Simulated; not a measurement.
# Calculated records

**Structural relaxation of twisted 1T-MgBr2 bilayer, 87.80° (78 atoms)**

The cell holds 78 atoms: 26 Mg and 52 Br. Cell: a = 13.773 Å, b = 13.773 Å, c = 21.120 Å, α = 90.0°, β = 90.0°, γ = 120.0°. It derives from MgBr2 (1T-MgBr2). 1T-MgBr2 (a = 3.82 A) under 1T-MgBr2 (a = 3.82 A), bilayer, commensurate cell of 13 unit cells a layer, twist 87.80 deg; facing atoms 3.12 A apart; 12 A of vacuum; flat layers, displaced by a Gaussian of 0.01 A; then relaxed. Regions: layer 1, 39 atoms (13 Mg and 26 Br); layer 2, 39 atoms (13 Mg and 26 Br). Vacuum lies along c.

```
method                                           : Kohn-Sham DFT, PBE+D4, PAW (set soft_2), plane waves
program                                          : unnamed code
settings of one run                              : cutoff 420 eV, 1×1×1 k-mesh, fixed occupations, threads 4, repeats 1×1×1
cost                                             : 4 runs, 3.1 min in all on 4 threads of Arm Neoverse V2, shared host (the runs of this entry)
notes                                            : One k-point samples the zone, so gaps and level spacings can miss the band edges. The program’s warnings: xc potential rough in thin density. Only the Γ point is sampled, in a cell whose shortest periodic width is 12 Å.
energy change in the relaxation                  : -10.14 meV/atom
r.m.s. displacement                              : 0.238 Å
largest displacement                             : 0.282 Å
free energy per atom                             : -2498.4213 eV/atom
r.m.s. force component                           : 0.00595 eV/Å
spacing of highest filled and lowest empty level : 4.702 eV
potential in mid-vacuum, over the Fermi level    : 7.335 eV
wall time of the 4 DFT runs                      : 3.1 min
```

Relaxation lowers the energy by 10.1 meV/atom and moves atoms by 0.24 Å r.m.s.; the r.m.s. force component goes from 0.12 to 0.0060 eV/Å, and the gap from 4.57 to 4.70 eV. By the final cutoffs no bond was broken or made. From the first step to the last the energy fell by 0.791 eV, and the largest move was 0.28 Å (Br30).

[Logs are printed without paths, hosts, clocks, repeated set-up lines and the standing remarks that a program may print on its own settings, such as how far it seeks lower states.]

[Hosts, paths, dates, database ids (printed as entryN), source tags and the programs' standing remarks are cut or masked in the printed files.]
